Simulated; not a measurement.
Records of electronic-structure calculations.

**Localised basis functions on Y(10-11)/Al(100) interface (88 atoms)**

The cell holds 88 atoms: 28 Y and 60 Al. Its edges and angles: a = 12.947 Å, b = 14.332 Å, c = 22.313 Å, α = 90.0°, β = 90.0°, γ = 63.1°. It derives from Y and Al. hcp Y(10-11), 2 repeat layers, 7 surface cells, strained -1.07 and -0.09 %; fcc Al(100), 3 layers, 20 cells, +1.09 and +0.09 %; outer planes 3.04 A apart, 12 A of vacuum above; not relaxed, displaced by a Gaussian of 0.02 A. Regions: Y, 28 atoms (28 Y); Al, 60 atoms (60 Al). Vacuum lies along c.

- method: Kohn-Sham DFT, PBE, PAW (set soft_2), plane waves (and 3 further levels or steps)
- program: unnamed code
- settings of one run: cutoff 420 eV, 2×2×1 k-mesh, Fermi-Dirac occupations, smearing width 0.1 eV, threads 8, repeats 1×1×1
- cost: 9 runs, 58 min in all on 8 threads of Arm Neoverse N1, shared host (the runs of this entry)
- notes: The program’s warnings: slots ram shed and xc potential rough in thin density. 118 levels are partly filled, by over 2 % (on the run’s k-points), as in a metal. The geometry was built by rule, was displaced at random and isn’t relaxed at this level: its force components are 0.22 eV/Å r.m.s. The host structure and its lattice constant were typed by rule, without a check against the phase diagram. Beside vacuum, support functions can miss their usual error bounds without a warning.
- free energy per atom: -1590.7909 eV/atom
- r.m.s. force component: 0.2213 eV/Å
- wall time of the 9 DFT runs: 58 min

Against plane waves at 420 eV, the forces differ by 0.33 meV/Å (0.15 %) with support functions medium. Differences between support functions and plane waves include what basis error the plane-wave run still has.

[Hosts, paths, dates, database ids (printed as entryN), source tags and the programs' standing remarks are cut or masked in the printed files.]
